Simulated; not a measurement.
# Which site? a vacancy of C in twisted h-SiC/h-AlN monolayer on bilayer, 50.57° (222 atoms)

At which site of twisted h-SiC/h-AlN monolayer on bilayer, 50.57° (222 atoms) does a vacancy of C cost least, and what about the site decides it?

Method: Kohn-Sham DFT, LDA, PAW (set soft_2), plane waves.

### 1. The starting structure

The cell holds 222 atoms: 74 Si, 74 C, 37 Al and 37 N. Cell: a = 18.948 Å, b = 18.948 Å, c = 18.580 Å, α = 90.0°, β = 90.0°, γ = 120.0°. It derives from SiC and AlN. h-SiC (a = 3.1 Å) under h-AlN (a = 3.13 Å), monolayer on bilayer, commensurate cell of 37 unit cells a layer, twist 50.57 deg, both strained to the mean lattice constant; facing planes 3.19, 3.39 Å apart; 12 Å of vacuum; layers as built, displaced by a Gaussian of 0.01 Å. Regions: layer 1, 74 atoms (37 Si and 37 C); layer 2, 74 atoms (37 Si and 37 C); layer 3, 74 atoms (37 Al and 37 N). Vacuum lies along c.

### 2. Single point at the start

A single point comes first, to see the forces before anything moves.

input.yaml

```yaml
crystal:
  lattice:
    - [18.9478, 0.0, 0.0]
    - [-9.4739, 16.40928, 0.0]
    - [0.0, 0.0, 18.58]
  atoms:
    - { symbol: Si, position: [0.11771, 0.82899, 0.32384] }
    - { symbol: C, position: [0.12556, 0.73854, 0.32337] }
    - { symbol: Si, position: [0.1986, 0.01843, 0.32338] }
    - { symbol: C, position: [0.20771, 0.92763, 0.32316] }
    - { symbol: Si, position: [0.14427, 0.55862, 0.32304] }
    - { symbol: C, position: [0.15311, 0.46818, 0.32249] }
    - { symbol: Si, position: [0.22492, 0.74746, 0.32355] }
    - { symbol: C, position: [0.23323, 0.65829, 0.32172] }
    - { symbol: Si, position: [0.30723, 0.93773, 0.3224] }
    - { symbol: C, position: [0.31588, 0.84756, 0.3227] }
    - { symbol: Si, position: [0.09107, 0.09957, 0.3229] }
    - { symbol: C, position: [0.0985, 0.00884, 0.32347] }
    - { symbol: Si, position: [0.17152, 0.28815, 0.32223] }
    - { symbol: C, position: [0.18166, 0.19908, 0.32327] }
    - { symbol: Si, position: [0.25253, 0.47648, 0.32385] }
    - { symbol: C, position: [0.26091, 0.38719, 0.3234] }
    - { symbol: Si, position: [0.33309, 0.66661, 0.32184] }
    - { symbol: C, position: [0.34229, 0.57688, 0.32336] }
    - { symbol: Si, position: [0.41471, 0.85636, 0.32214] }
    - { symbol: C, position: [0.42365, 0.766, 0.32204] }
    - { symbol: Si, position: [0.49524, 0.04569, 0.32217] }
    - { symbol: C, position: [0.50447, 0.95493, 0.32387] }
    - { symbol: Si, position: [0.27889, 0.20612, 0.32302] }
    - { symbol: C, position: [0.28771, 0.11708, 0.32353] }
    - { symbol: Si, position: [0.36004, 0.39593, 0.32266] }
    - { symbol: C, position: [0.36882, 0.306, 0.3224] }
    - { symbol: Si, position: [0.44225, 0.58611, 0.32354] }
    - { symbol: C, position: [0.45085, 0.49575, 0.32245] }
    - { symbol: Si, position: [0.52222, 0.77424, 0.3222] }
    - { symbol: C, position: [0.53073, 0.68487, 0.32322] }
    - { symbol: Si, position: [0.60343, 0.96456, 0.32271] }
    - { symbol: C, position: [0.61266, 0.87381, 0.32374] }
    [... 184 atom lines left out ...]
    - { symbol: Al, position: [0.06351, 0.69342, 0.67752] }
    - { symbol: "N", position: [0.07348, 0.79374, 0.67692] }
    - { symbol: Al, position: [0.95457, 0.50346, 0.6776] }
    - { symbol: "N", position: [0.9643, 0.60351, 0.67654] }
    - { symbol: Al, position: [0.98258, 0.80281, 0.67869] }
    - { symbol: "N", position: [0.99057, 0.90102, 0.67666] }
kpoints:
  mp_grid: { grid: [3, 3, 1] }
hamiltonian:
  xc: lda
scf:
  occupations: { method: fixed }
output:
  forces: true
```

On the command line:

```console
$ dft run input.yaml --threads 5 --pin off --max-ram 81920MiB --backend cuda --events-out ev --progress --plain --runs-dir out
```

Numbers of over 12 decimals in the logs are rounded to 6 here.

The log of the run:

```text
[...]
Pseudopotentials: kind: paw
Pseudopotential: Si, paw, valence charge 4, recommended cutoff 420 eV (normal), Si.paw
Pseudopotential: C, paw, valence charge 4, recommended cutoff 420 eV (normal), C.paw
Pseudopotential: Al, paw, valence charge 3, recommended cutoff 420 eV (normal), Al.paw
Pseudopotential: N, paw, valence charge 5, recommended cutoff 420 eV (normal), N.paw
[... 3 lines on functional and potentials left out ...]
GPU FFT provider: cuFFT
GPU libraries: cuBLAS 13.8.2, cuFFT 12.4.0, cuSOLVER 12.3.4
Crystal: 222 atoms, lattice volume = 5776.889 Å³
Basis set: ecut = 420 eV, 113019 PW (Γ)
Bands: 666, of which v1, the nominal top of the filled ones, is band 444 counted from 1 (443 counted from 0)
Symmetry: 1 space group operations
Space group: P1 (ITA 1), of the structure as read, at distance tolerance 1.8e-4 Å
k-points: 5 of 9 (time reversal used)
[... 13 lines on functional and potentials left out ...]
Initial density: superposition of atomic densities (neutral atoms: chi_scale 0, normalization atom), corrected by the library's trained network
Initial wavefunctions: pseudopotential atomic-orbital guess
GPU buffer pool allocated for 2048000 grid points (all kernels)
GPU transforms: local potential and band sums: pruned to the plane-wave sphere, on 125×125×125
GPU projectors: by the tables: the GPU's memory has no room for the FFT box's points about the atoms
[...]
SCF iter   1: F=—  HF=-95851.258992 eV  |F-HF|=—  |Δ(HF+E_count)|=         —  Δρ=4.93e-3  dr2=1.78e0  ethr=1.77e-3  ⟨swp⟩=5.2  Hψ=17344  notcnv=0  defer=1074
preconditioner: auto → Resta (q_TF=auto, 1.997 Å⁻¹)  ε∞=3.0  [insulator: Δε(μ)=1.837 eV  Ē_g=10.341 eV  n_scr=766 (ndim 8)  ℏωp=14.6 eV  f_vac=0.427  ε∞_Penn≈3.0  vacuum switching on, ρ_ref=7.8e-3 e/Å³]
SCF iter   2: F=—  HF=-95850.832891 eV  |F-HF|=—  |Δ(HF+E_count)|=   4.26e-1  Δρ=2.29e-3  dr2=2.34e-1  ethr=2.01e-4  ⟨swp⟩=2.0  Hψ=5316  notcnv=0  defer=1099
SCF iter   3: F=—  HF=-95850.790269 eV  |F-HF|=—  |Δ(HF+E_count)|=   4.26e-2  Δρ=1.04e-3  dr2=5.78e-2  ethr=2.63e-5  ⟨swp⟩=3.0  Hψ=3826  notcnv=0  defer=220
automatic band count: iteration 3 solves 490 bands in place of 666: the levels show a gap, and the empty bands left out lie too high to hold charge; the band table lists the bands solved (type scf.n_extra_bands for more)
SCF iter   4: F=—  HF=-95850.781075 eV  |F-HF|=—  |Δ(HF+E_count)|=   9.19e-3  Δρ=2.89e-4  dr2=6.43e-3  ethr=6.51e-6  ⟨swp⟩=2.0  Hψ=4511  notcnv=0  defer=220
SCF iter   5: F=—  HF=-95850.783727 eV  |F-HF|=—  |Δ(HF+E_count)|=   2.65e-3  Δρ=7.83e-5  dr2=3.31e-4  ethr=7.24e-7  ⟨swp⟩=2.0  Hψ=4502  notcnv=0  defer=220
SCF iter   6: F=—  HF=-95850.783743 eV  |F-HF|=—  |Δ(HF+E_count)|=   1.57e-5  Δρ=2.76e-5  dr2=5.98e-5  ethr=3.73e-8  ⟨swp⟩=2.0  Hψ=4494  notcnv=0  defer=205
SCF iter   7: F=—  HF=-95850.779426 eV  |F-HF|=—  |Δ(HF+E_count)|=   4.32e-3  Δρ=7.78e-6  dr2=3.43e-6  ethr=6.74e-9  ⟨swp⟩=2.0  Hψ=4611  notcnv=0  defer=182
SCF iter   8: F=—  HF=-95850.779426 eV  |F-HF|=—  |Δ(HF+E_count)|=   1.63e-7  Δρ=3.34e-6  dr2=6.89e-7  ethr=3.86e-10  ⟨swp⟩=2.2  Hψ=4500  notcnv=0  defer=182
SCF iter   9: F=-95850.779426 eV  HF=-95850.779426 eV  |F-HF|=5.34e-9  |Δ(HF+E_count)|=   4.96e-8  Δρ=7.89e-7  dr2=4.80e-8  ethr=1.13e-11  ⟨swp⟩=3.0  Hψ=11186  notcnv=0
SCF 1 converged in 9 iterations: F = -95850.779426 eV  dr2 = 4.80e-8
[...]
SCF converged after 9 iterations
Free energy (F): -95850.779426 eV
Harris-Foulkes:  -95850.779426 eV  (|F-HF|=5.34e-9)
Internal energy: -95850.779426 eV  (E = F + TS)
E sigma→0 (E₀):  -95850.779426 eV
Fermi energy:    0.427562 eV
--- Per-component energies (eV) ---
[...]
Σ components = -95850.779426   (vs F -95850.779426, Δ=0.00e0)
--- Forces (eV/Å), atoms counted from 1 ---
  atom   1  Si    -0.40376455    -0.13578869    -0.03918965
  atom   2  C      0.25896864     0.06771489    -0.03791207
  atom   3  Si    -0.26684322    -0.54531956     0.06276907
  atom   4  C     -0.19349626     0.35993529    -0.06522751
[...]
atom 222  N      0.17804367     0.14927514     0.20130472
  max |Σ_I F_I| component: 1.29e-2 eV/Å
```

The job ended after 14 s (1 × NVIDIA H100 80GB HBM3 with 5 threads of AMD EPYC 7R13 (Zen 3), shared host; peak memory 2.3 GiB).

In the SCF lines HF is the Harris–Foulkes energy and dr2 the Hartree energy of the density residual, in eV; the loop may stop once dr2 is under the threshold and the program's other checks hold. Hψ counts applications of the Hamiltonian.

The program notes that it cut back its plan to fit the GPU's memory.

The r.m.s. force at the start is 0.30 eV/Å.

### 3. Relaxation

The atoms are relaxed in the fixed cell, aiming at the force tolerance of the input.

input.yaml

```yaml
crystal:
  lattice:
    - [18.9478, 0.0, 0.0]
    - [-9.4739, 16.40928, 0.0]
    - [0.0, 0.0, 18.58]
  atoms:
    [... the 222 atom lines of step 2 ...]
kpoints:
  mp_grid: { grid: [3, 3, 1] }
hamiltonian:
  xc: lda
scf:
  occupations: { method: fixed }
output:
  forces: true
relax:
  f_tol: 0.05
  max_steps: 120
```

The log of the run:

```text
[...]
GPU FFT provider: cuFFT
GPU libraries: cuBLAS 13.8.2, cuFFT 12.4.0, cuSOLVER 12.3.4
Crystal: 222 atoms, lattice volume = 5776.889 Å³
Basis set: ecut = 420 eV, 113019 PW (Γ)
Bands: 666, of which v1, the nominal top of the filled ones, is band 444 counted from 1 (443 counted from 0)
Symmetry: 1 space group operations
[...]
k-points: 5 of 9 (time reversal used)
[...]
GPU buffer pool allocated for 2048000 grid points (all kernels)
[...]
SCF iter   1: F=—  HF=-95851.259003 eV  |F-HF|=—  |Δ(HF+E_count)|=         —  Δρ=4.93e-3  dr2=1.78e0  ethr=1.77e-3  ⟨swp⟩=5.2  Hψ=17344  notcnv=0  defer=1074
[...]
SCF iter   6: F=-95850.779398 eV  HF=-95850.779433 eV  |F-HF|=3.49e-5  |Δ(HF+E_count)|=   2.60e-5  Δρ=2.70e-5  dr2=5.48e-5  ethr=7.04e-9  ⟨swp⟩=3.0  Hψ=11181  notcnv=0
SCF 1 converged in 6 iterations: F = -95850.779398 eV  dr2 = 5.48e-5
[...]
relax step   1: F+E_penalty+E_count = -95850.77939766 eV  Δ(F+E_penalty+E_count) = +0.000e0 eV  max|allowed force component| = 1.050e0 eV/Å  Δτ_max = 0.0000 Å  (6 SCF iters, dr2 threshold 6.25e-5 eV, accepted)
[... from here on, the SCF cycles and remarks between the steps are left out ...]
relax step   2: F+E_penalty+E_count = -95851.98730954 eV  Δ(F+E_penalty+E_count) = -1.208e0 eV  max|allowed force component| = 6.434e-1 eV/Å  Δτ_max = 0.1945 Å  (7 SCF iters, dr2 threshold 6.90e-5 eV, accepted)
relax step   3: F+E_penalty+E_count = -95852.77054860 eV  Δ(F+E_penalty+E_count) = -7.832e-1 eV  max|allowed force component| = 5.033e-1 eV/Å  Δτ_max = 0.1965 Å  (7 SCF iters, dr2 threshold 2.59e-5 eV, accepted)
relax step   4: F+E_penalty+E_count = -95853.55770742 eV  Δ(F+E_penalty+E_count) = -7.872e-1 eV  max|allowed force component| = 9.239e-1 eV/Å  Δτ_max = 0.1964 Å  (6 SCF iters, dr2 threshold 9.50e-5 eV, accepted)
relax step   5: F+E_penalty+E_count = -95854.58414230 eV  Δ(F+E_penalty+E_count) = -1.026e0 eV  max|allowed force component| = 7.590e-1 eV/Å  Δτ_max = 0.1946 Å  (7 SCF iters, dr2 threshold 1.00e-4 eV, accepted)
relax step   6: F+E_penalty+E_count = -95855.34547762 eV  Δ(F+E_penalty+E_count) = -7.613e-1 eV  max|allowed force component| = 3.343e0 eV/Å  Δτ_max = 0.1973 Å  (7 SCF iters, dr2 threshold 1.00e-4 eV, accepted)
relax step   7: F+E_penalty+E_count = -95856.46631074 eV  Δ(F+E_penalty+E_count) = -1.121e0 eV  max|allowed force component| = 1.557e0 eV/Å  Δτ_max = 0.1925 Å  (7 SCF iters, dr2 threshold 1.00e-4 eV, accepted)
relax step   8: F+E_penalty+E_count = -95857.06862085 eV  Δ(F+E_penalty+E_count) = -6.023e-1 eV  max|allowed force component| = 9.807e-1 eV/Å  Δτ_max = 0.2000 Å  (7 SCF iters, dr2 threshold 1.00e-4 eV, accepted)
relax step   9: F+E_penalty+E_count = -95857.47065008 eV  Δ(F+E_penalty+E_count) = -4.020e-1 eV  max|allowed force component| = 5.057e-1 eV/Å  Δτ_max = 0.2000 Å  (7 SCF iters, dr2 threshold 1.00e-4 eV, accepted)
relax step  10: F+E_penalty+E_count = -95858.03988083 eV  Δ(F+E_penalty+E_count) = -5.692e-1 eV  max|allowed force component| = 5.745e-1 eV/Å  Δτ_max = 0.1934 Å  (6 SCF iters, dr2 threshold 6.80e-5 eV, accepted)
relax step  11: F+E_penalty+E_count = -95858.85420028 eV  Δ(F+E_penalty+E_count) = -8.143e-1 eV  max|allowed force component| = 4.011e-1 eV/Å  Δτ_max = 0.2000 Å  (7 SCF iters, dr2 threshold 8.77e-5 eV, accepted)
relax step  12: F+E_penalty+E_count = -95859.06975175 eV  Δ(F+E_penalty+E_count) = -2.156e-1 eV  max|allowed force component| = 4.529e-1 eV/Å  Δτ_max = 0.2000 Å  (6 SCF iters, dr2 threshold 7.84e-5 eV, accepted)
relax step  13: F+E_penalty+E_count = -95859.15066207 eV  Δ(F+E_penalty+E_count) = -8.091e-2 eV  max|allowed force component| = 1.937e-1 eV/Å  Δτ_max = 0.2000 Å  (6 SCF iters, dr2 threshold 1.00e-4 eV, accepted)
relax step  14: F+E_penalty+E_count = -95859.18590451 eV  Δ(F+E_penalty+E_count) = -3.524e-2 eV  max|allowed force component| = 1.107e-1 eV/Å  Δτ_max = 0.1970 Å  (7 SCF iters, dr2 threshold 6.86e-6 eV, accepted)
relax step  15: F+E_penalty+E_count = -95859.20255127 eV  Δ(F+E_penalty+E_count) = -1.665e-2 eV  max|allowed force component| = 1.354e-1 eV/Å  Δτ_max = 0.1957 Å  (9 SCF iters, accepted)
relax step  16: F+E_penalty+E_count = -95859.16137497 eV  Δ(F+E_penalty+E_count) = +4.118e-2 eV  max|allowed force component| = 4.120e-1 eV/Å  Δτ_max = 0.0830 Å  (7 SCF iters, dr2 threshold 5.99e-6 eV, rejected (line search))
relax step  17: F+E_penalty+E_count = -95859.21471675 eV  Δ(F+E_penalty+E_count) = -1.217e-2 eV  max|allowed force component| = 1.502e-2 eV/Å  Δτ_max = 0.0188 Å  (9 SCF iters, accepted)
SCF converged after 9 iterations
Free energy (F): -95859.214717 eV
[...]
Internal energy: -95859.214717 eV  (E = F + TS)
E sigma→0 (E₀):  -95859.214717 eV
Fermi energy:    0.415455 eV
[...]
--- Forces (eV/Å), atoms counted from 1 ---
  atom   1  Si     0.00086126    -0.00243401     0.00145855
  atom   2  C     -0.00059415     0.00162103    -0.00050540
  atom   3  Si     0.00350726     0.00104795    -0.00278079
  atom   4  C     -0.00065567     0.00131570     0.00057003
  atom   5  Si    -0.00000918     0.00008175    -0.00232110
  atom   6  C     -0.00032069    -0.00076805     0.00331193
  atom   7  Si     0.00111724    -0.00115995     0.00083120
  atom   8  C      0.00045692     0.00151496     0.00331205
  atom   9  Si     0.00052673    -0.00022437     0.00012717
  atom  10  C     -0.00073927     0.00106782     0.00363778
  atom  11  Si     0.00226525     0.00107446    -0.00082919
  atom  12  C     -0.00153243     0.00057559     0.00093263
  atom  13  Si     0.00133196     0.00182677     0.00175703
  atom  14  C     -0.00246126    -0.00126685     0.00179407
[...]
atom 221  Al    -0.00445153    -0.00113526    -0.00054340
  atom 222  N     -0.00089199     0.00284158     0.00014389
  max |Σ_I F_I| component: 4.55e-3 eV/Å
--- Relaxed structure (17 steps of the walk, 16 accepted, 0 SCFs on fresh bases) ---
  F+E_penalty+E_count = -95859.21471675 eV   max|allowed force component| = 1.502e-2 eV/Å
  atoms:
    - { symbol: Si, position: [0.117438, 0.829112, 0.327198] }
    - { symbol: C, position: [0.125893, 0.738583, 0.323138] }
    - { symbol: Si, position: [0.198621, 0.018902, 0.331068] }
    - { symbol: C, position: [0.207351, 0.928664, 0.326398] }
[...]
- { symbol: N, position: [0.989257, 0.900853, 0.699880] }
```

It took 2.6 min on 1 × NVIDIA H100 80GB HBM3 with 5 threads; peak memory 2.3 GiB; 6.7 min of CPU time.

The relaxation converged after 17 steps, 8.44 eV below its start, with a largest force component of 0.015 eV/Å.

### 4. Single point at the relaxed geometry

One more single point at the end of the walk gives the fuller output and checks the residual forces.

input.yaml

```yaml
crystal:
  lattice:
    - [18.9478, 0.0, 0.0]
    - [-9.4739, 16.40928, 0.0]
    - [0.0, 0.0, 18.58]
  atoms:
    - { symbol: Si, position: [0.11744, 0.82911, 0.3272] }
    - { symbol: C, position: [0.12589, 0.73858, 0.32314] }
    - { symbol: Si, position: [0.19862, 0.0189, 0.33107] }
    - { symbol: C, position: [0.20735, 0.92866, 0.3264] }
    - { symbol: Si, position: [0.1436, 0.55803, 0.31991] }
    - { symbol: C, position: [0.15253, 0.4677, 0.31914] }
    [... 210 atom lines left out ...]
    - { symbol: Al, position: [0.06424, 0.70606, 0.64847] }
    - { symbol: "N", position: [0.07012, 0.79698, 0.68148] }
    - { symbol: Al, position: [0.96248, 0.52086, 0.62678] }
    - { symbol: "N", position: [0.95905, 0.61865, 0.62868] }
    - { symbol: Al, position: [0.9771, 0.8015, 0.68819] }
    - { symbol: "N", position: [0.98926, 0.90085, 0.69988] }
kpoints:
  mp_grid: { grid: [3, 3, 1] }
hamiltonian:
  xc: lda
scf:
  occupations: { method: fixed }
output:
  forces: true
  populations: true
  dos:
    method: { smearing: { sigma: 0.15 } }
    de: 0.1
    projected:
      site_lists:
        Al: [Al]
        C: [C]
        "N": ["N"]
        Si: [Si]
        layer_1: [0, 1, 2, 3, 4, 5, 6, 7, 8, 9, 10, 11, 12, 13, 14, 15, 16, 17, 18, 19, 20, 21, 22, 23, 24, 25, 26, 27, 28, 29, 30, 31, 32, 33, 34, 35, 36, 37, 38, 39, 40, 41, 42, 43, 44, 45, 46, 47, 48, 49, 50, 51, 52, 53, 54, 55, 56, 57, 58, 59, 60, 61, 62, 63, 64, 65, 66, 67, 68, 69, 70, 71, 72, 73]
        layer_2: [74, 75, 76, 77, 78, 79, 80, 81, 82, 83, 84, 85, 86, 87, 88, 89, 90, 91, 92, 93, 94, 95, 96, 97, 98, 99, 100, 101, 102, 103, 104, 105, 106, 107, 108, 109, 110, 111, 112, 113, 114, 115, 116, 117, 118, 119, 120, 121, 122, 123, 124, 125, 126, 127, 128, 129, 130, 131, 132, 133, 134, 135, 136, 137, 138, 139, 140, 141, 142, 143, 144, 145, 146, 147]
        layer_3: [148, 149, 150, 151, 152, 153, 154, 155, 156, 157, 158, 159, 160, 161, 162, 163, 164, 165, 166, 167, 168, 169, 170, 171, 172, 173, 174, 175, 176, 177, 178, 179, 180, 181, 182, 183, 184, 185, 186, 187, 188, 189, 190, 191, 192, 193, 194, 195, 196, 197, 198, 199, 200, 201, 202, 203, 204, 205, 206, 207, 208, 209, 210, 211, 212, 213, 214, 215, 216, 217, 218, 219, 220, 221]
  eigenvalues: true
  write_density: true
  write_potential: true
  volumetric_format: npy
  elf: true
```

The log of the run:

```text
Warning: at least one further symmetry operation maps every atom of the structure, as the run holds it, onto an atom to within 3.12e-5 (fractional), and is not used: no operation is sought that the atoms, as the run holds them, miss by more than 2.00e-5, twice crystal.symmetry.tolerance (1.0e-5). [...]
[...]
GPU FFT provider: cuFFT
GPU libraries: cuBLAS 13.8.2, cuFFT 12.4.0, cuSOLVER 12.3.4
Crystal: 222 atoms, lattice volume = 5776.889 Å³
Basis set: ecut = 420 eV, 113019 PW (Γ)
Bands: 666, of which v1, the nominal top of the filled ones, is band 444 counted from 1 (443 counted from 0)
Symmetry: 1 space group operations
[...]
k-points: 5 of 9 (time reversal used)
[...]
GPU buffer pool allocated for 2048000 grid points (all kernels)
[...]
GPU projectors: on the FFT box's points about the atoms, with room for 1379730 of them (8 bands a pass); a geometry past the room, sums that fail their trial, or a want of GPU memory keeps the tables, and a block in half precision can take them where they are the faster
[...]
SCF iter   1: F=—  HF=-95859.710271 eV  |F-HF|=—  |Δ(HF+E_count)|=         —  Δρ=4.96e-3  dr2=1.83e0  ethr=1.77e-3  ⟨swp⟩=5.4  Hψ=14666  notcnv=0  defer=1084
[...]
SCF iter  10: F=-95859.214691 eV  HF=-95859.214691 eV  |F-HF|=9.97e-9  |Δ(HF+E_count)|=   1.62e-8  Δρ=4.96e-7  dr2=2.29e-8  ethr=1.13e-11  ⟨swp⟩=9.0  Hψ=18924  notcnv=0
SCF 1 converged in 10 iterations: F = -95859.214691 eV  dr2 = 2.29e-8
[...]
WARN: The output density's exchange-correlation potential varies sharply where the density is thin. Do not read a vacuum level from v_tot or v_xc, or from such a field of the output density. On a cell that repeats whose density bears no net charge and no dipole along the vacuum's axis use v_es (v_loc + v_h of the components); [...]
SCF converged after 10 iterations
Free energy (F): -95859.214691 eV
[...]
Internal energy: -95859.214691 eV  (E = F + TS)
E sigma→0 (E₀):  -95859.214691 eV
Fermi energy:    0.415527 eV
[...]
--- Forces (eV/Å), atoms counted from 1 ---
  atom   1  Si    -0.00121457    -0.00278157     0.00155499
  atom   2  C     -0.00111972     0.00131299    -0.00036296
  atom   3  Si     0.00466487     0.00200712    -0.00278178
  atom   4  C     -0.00213463     0.00287365     0.00049345
  atom   5  Si     0.00479098    -0.00246833    -0.00307673
  atom   6  C     -0.00324107     0.00143668     0.00390034
  atom   7  Si     0.00187041     0.00126670     0.00032028
  atom   8  C      0.00101316     0.00087768     0.00389778
  atom   9  Si     0.00157608    -0.00132219     0.00010053
  atom  10  C      0.00092316    -0.00056599     0.00407538
  atom  11  Si     0.00267777     0.00343174    -0.00094122
  atom  12  C     -0.00241808    -0.00109666     0.00085480
  atom  13  Si     0.00247794    -0.00000625     0.00166554
  atom  14  C     -0.00704083    -0.00164940     0.00178204
[...]
atom 221  Al    -0.00589064    -0.00383306    -0.00092470
  atom 222  N     -0.00225359     0.00413127     0.00058607
  max |Σ_I F_I| component: 4.14e-3 eV/Å
--- Band table (eV; the first three rows and the last of 5) ---
[...]
--- Löwdin populations: 222 sites ---
  site symbol       q [e]
     0     Si      2.9168
     1      C      4.9601
     2     Si      2.9132
[...]
221      N      6.0559
  spilling = 0.011558 (of n_electrons = 888.000000)
```

Elapsed: 28 s, on 1 × NVIDIA H100 80GB HBM3 with 5 threads; peak memory 9.8 GiB; 59 s of CPU time.

The program notes that the atoms just miss a symmetry operation and the exchange-correlation potential is rough where the density is thin.

The run gave:

```
free energy                                      : -95859.2147 eV
free energy per atom                             : -431.7983 eV/atom
SCF cycles                                       : 10
r.m.s. force component                           : 0.00352 eV/Å
longest force                                    : 0.02085 eV/Å
Fermi energy                                     : 0.4155 eV
gap (highest filled to lowest empty level) : 1.766 eV
spilling of the projection                       : 0.01156
```

[end of part 1 of 3]

[Logs are printed without paths, hosts, clocks, repeated set-up lines and the standing remarks that a program may print on its own settings, such as how far it seeks lower states.]

[Hosts, paths, dates, database ids (printed as entryN), source tags and the programs' standing remarks are cut or masked in the printed files.]
